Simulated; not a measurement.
# Cr(110) / 3 × (3 V(110), 3 Cr(110)) / Cr(110): do interface resistances add?, part 2 of 2

Aim: resistance against the number of bilayers, first Cr(110) / 3 × (3 V(110), 3 Cr(110)) / Cr(110).

unnamed code; plane-wave DFT, PBE, PAW files; ballistic transport by layer matching (Landauer), zero bias; PAW set soft_1 (the session's first sound run).

So far. Step 2 (With 3 films): The lead's potential steps by 2.5 meV from period to period, small in itself. The program estimates the junction's conductance to 11 % from the k-mesh, 0.8 % from the leads' distance from neutral and 145 % from their steps; more lead layers would test the latter. Step 3 (With 4 films, bilayers 4): The conductance of the junction is 3.8e14 S/m², 4.4 % under the 4.0e14 S/m² of the last finished run, within the error estimates, leads' steps apart, of 11 and 12 %.

## Step 4: With 5 films, bilayers 5

The stack now holds 5 films; the k-mesh follows the cell, and the energies span -0.27 to 0.27 eV.

System of this step: Cr(110) / 5 × (3 V(110), 3 Cr(110)) / Cr(110). The cell holds 36 atoms: 21 Cr and 15 V. Its edges and angles: a = 2.498 Å, b = 2.498 Å, c = 78.160 Å, α = 90.0°, β = 90.0°, γ = 109.5°. It derives from Cr and V. Regions: lead, 9 atoms (9 Cr); films, 27 atoms (15 V and 12 Cr). The structure is stacked along c, and the current runs across the ab planes.

The input, input.yaml:

```yaml
crystal:
  lattice:
    - [1.44195, -2.0392252463, 0.0]
    - [1.44195, 2.0392252463, 0.0]
    - [0.0, 0.0, 78.1601574963]
  atoms:
    - { symbol: Cr, position: [0.0, 0.0, 0.013045171] }
    - { symbol: Cr, position: [0.5, 0.5, 0.0391355131] }
    - { symbol: Cr, position: [0.0, 0.0, 0.0652258552] }
    - { symbol: Cr, position: [0.5, 0.5, 0.0913161973] }
    - { symbol: V, position: [0.0, 0.0, 0.1194314622] }
    - { symbol: V, position: [0.5, 0.5, 0.14957165] }
    - { symbol: V, position: [0.0, 0.0, 0.1797118377] }
    - { symbol: Cr, position: [0.5, 0.5, 0.2078271026] }
[... 24 atom lines left out ...]
    - { symbol: Cr, position: [0.0, 0.0, 0.9086838027] }
    - { symbol: Cr, position: [0.5, 0.5, 0.9347741448] }
    - { symbol: Cr, position: [0.0, 0.0, 0.9608644869] }
    - { symbol: Cr, position: [0.5, 0.5, 0.986954829] }
kpoints:
  mp_grid: { grid: [16, 16, 1] }
hamiltonian:
  xc: pbe
  pseudopotentials: { kind: paw, paw: { folder: soft_1 } }
scf:
  occupations: { method: fermi_dirac, width: 0.1 }
output:
  transmission:
    leads: [[0, 1]]
    kmesh: [30, 30]
    e_range: [-0.27, 0.27]
    de: 0.036
  write_potential: true
  write_density: true
  volumetric_format: npy
```

On the command line:

```sh
$ dft run input.yaml --threads 4 --pin off --max-ram 8192MiB --backend cpu --events-out ev --progress --plain --runs-dir out
```

Run time: 13 min. Hardware: 4 threads of Arm Neoverse V2, shared host; peak memory 6.7 GiB.

This step gave:

```yaml
free_energy: -114619.0244 eV
energy_at_zero_smearing: -114618.4485 eV
fermi_energy: 17.39 eV
conductance_of_the_junction: 3.76e14 S/m²
junction_conductance_per_cell: 0.2854 G₀
estimated_errors_of_the_junction_s_conductance: 0.1, 1.7, 12.2, 4.7, 1.2 % (energy step, band edges, k-mesh, leads' steps, distance from neutral)
area_resistance_that_the_stack_adds_contact_term_taken_off_spin_by_spin: 1.764 fΩ m²
```

Per spin. The transmission, zone mean by energy, zero at the Fermi level:

| energy (eV) | transmission, zone mean |
| --- | --- |
| -0.270 | 0.324 |
| -0.234 | 0.320 |
| -0.198 | 0.313 |
| -0.162 | 0.315 |
| -0.126 | 0.300 |
| -0.090 | 0.325 |
| -0.054 | 0.309 |
| -0.018 | 0.289 |
| 0.018 | 0.267 |
| 0.054 | 0.272 |
| 0.090 | 0.292 |
| 0.126 | 0.297 |
| 0.162 | 0.292 |
| 0.198 | 0.286 |
| 0.234 | 0.292 |
| 0.270 | 0.299 |

The conductance of the junction is 3.8e14 S/m², 1.4 % under the 3.8e14 S/m² of the last finished run, within the error estimates, leads' steps apart, of 12 and 12 %.

## Step 5: Cost and result by level

Times are for 4 threads of Arm Neoverse V2, shared host. Results by setting:

| no. | bilayers | area resistance that the stack adds (contact term taken off, spin by spin) (fΩ m²) | conductance of the junction (S/m²) | time | memory (GiB) |
| --- | --- | --- | --- | --- | --- |
| 1 | 3 | 1.610 | 3.99e14 | 9 min | 3.5 |
| 2 | 4 | 1.726 | 3.82e14 | 7.3 min | 5.5 |
| 3 | 5 | 1.764 | 3.76e14 | 13 min | 6.7 |

## Step 6: With 4 films

A repeat with a changed input, to see how far the result depends on it.

This step: plane-wave DFT, PBE, PAW files; ballistic transport by layer matching (Landauer), zero bias; changed: basis.ecutrho_ratio = 12, scf.eigensolver.kind = "davidson"; PAW set soft_1.

System of this step: Cr(110) / 4 × (3 V(110), 3 Cr(110)) / Cr(110). The cell holds 30 atoms: 18 Cr and 12 V. Cell: a = 2.498 Å, b = 2.498 Å, c = 64.975 Å, α = 90.0°, β = 90.0°, γ = 109.5°. It derives from Cr and V. Regions: lead, 9 atoms (9 Cr); films, 21 atoms (12 V and 9 Cr). The structure is stacked along c, and the current runs across the ab planes.

The input, input.yaml:

```yaml
crystal:
  lattice:
    - [1.44195, -2.0392252463, 0.0]
    - [1.44195, 2.0392252463, 0.0]
    - [0.0, 0.0, 64.9751962926]
  atoms:
    - { symbol: Cr, position: [0.0, 0.0, 0.0156923362] }
    - { symbol: Cr, position: [0.5, 0.5, 0.0470770085] }
    - { symbol: Cr, position: [0.0, 0.0, 0.0784616809] }
    - { symbol: Cr, position: [0.5, 0.5, 0.1098463532] }
    - { symbol: V, position: [0.0, 0.0, 0.1436668518] }
    - { symbol: V, position: [0.5, 0.5, 0.1799231766] }
    - { symbol: V, position: [0.0, 0.0, 0.2161795014] }
    - { symbol: Cr, position: [0.5, 0.5, 0.25] }
[... 18 atom lines left out ...]
    - { symbol: Cr, position: [0.0, 0.0, 0.8901536468] }
    - { symbol: Cr, position: [0.5, 0.5, 0.9215383191] }
    - { symbol: Cr, position: [0.0, 0.0, 0.9529229915] }
    - { symbol: Cr, position: [0.5, 0.5, 0.9843076638] }
kpoints:
  mp_grid: { grid: [16, 16, 1] }
hamiltonian:
  xc: pbe
  pseudopotentials: { kind: paw, paw: { folder: soft_1 } }
scf:
  occupations: { method: fermi_dirac, width: 0.1 }
  eigensolver: { kind: davidson }
output:
  transmission:
    leads: [[0, 1]]
    kmesh: [30, 30]
    e_range: [-0.27, 0.27]
    de: 0.036
  write_potential: true
  write_density: true
  volumetric_format: npy
basis:
  ecutrho_ratio: 12
```

Run time: 9.3 min. Hardware: 4 threads; peak memory 5.4 GiB.

This step gave:

```yaml
free_energy: -95748.5065 eV
energy_at_zero_smearing: -95748.0319 eV
fermi_energy: 17.44 eV
conductance_of_the_junction: 3.82e14 S/m²
junction_conductance_per_cell: 0.2896 G₀
estimated_errors_of_the_junction_s_conductance: 0.2, 1.1, 11.8, 4.8, 1.2 % (energy step, band edges, k-mesh, leads' steps, distance from neutral)
area_resistance_that_the_stack_adds_contact_term_taken_off_spin_by_spin: 1.726 fΩ m²
```

Per spin. The transmission, zone mean by energy, zero at the Fermi level:

| energy (eV) | transmission, zone mean |
| --- | --- |
| -0.270 | 0.305 |
| -0.234 | 0.327 |
| -0.198 | 0.311 |
| -0.162 | 0.321 |
| -0.126 | 0.313 |
| -0.090 | 0.311 |
| -0.054 | 0.328 |
| -0.018 | 0.287 |
| 0.018 | 0.264 |
| 0.054 | 0.286 |
| 0.090 | 0.299 |
| 0.126 | 0.291 |
| 0.162 | 0.306 |
| 0.198 | 0.301 |
| 0.234 | 0.292 |
| 0.270 | 0.300 |

The conductance of the junction is unchanged within 0.05 %.

## Step 7: Results

```
area resistance, 3 films : 1.61 fΩ m²
area resistance, 4 films : 1.73 fΩ m²
area resistance, 5 films : 1.76 fΩ m²
```

The stack adds 1.6 fΩ m² with 3 films and 1.8 fΩ m² with 5. From 4 films on no step exceeds the two runs' error estimates together, so further interfaces add little that these runs resolve. Atoms sit on ideal sites and aren't relaxed. The runs have no spin polarisation, although Cr can order magnetically, which would change the channels. The program's error estimate for the conductance, leads' steps apart, is near 12 %. The program's estimate of the error from the leads' steps alone runs to 145 %, although the steps are small; only longer leads would test it. V(110) is compressed by 4.7 % in plane to fit Cr(110), at its own atomic volume.

[Logs are printed without paths, hosts, clocks, repeated set-up lines and the standing remarks that a program may print on its own settings, such as how far it seeks lower states.]

[Hosts, paths, dates, database ids (printed as entryN), source tags and the programs' standing remarks are cut or masked in the printed files.]
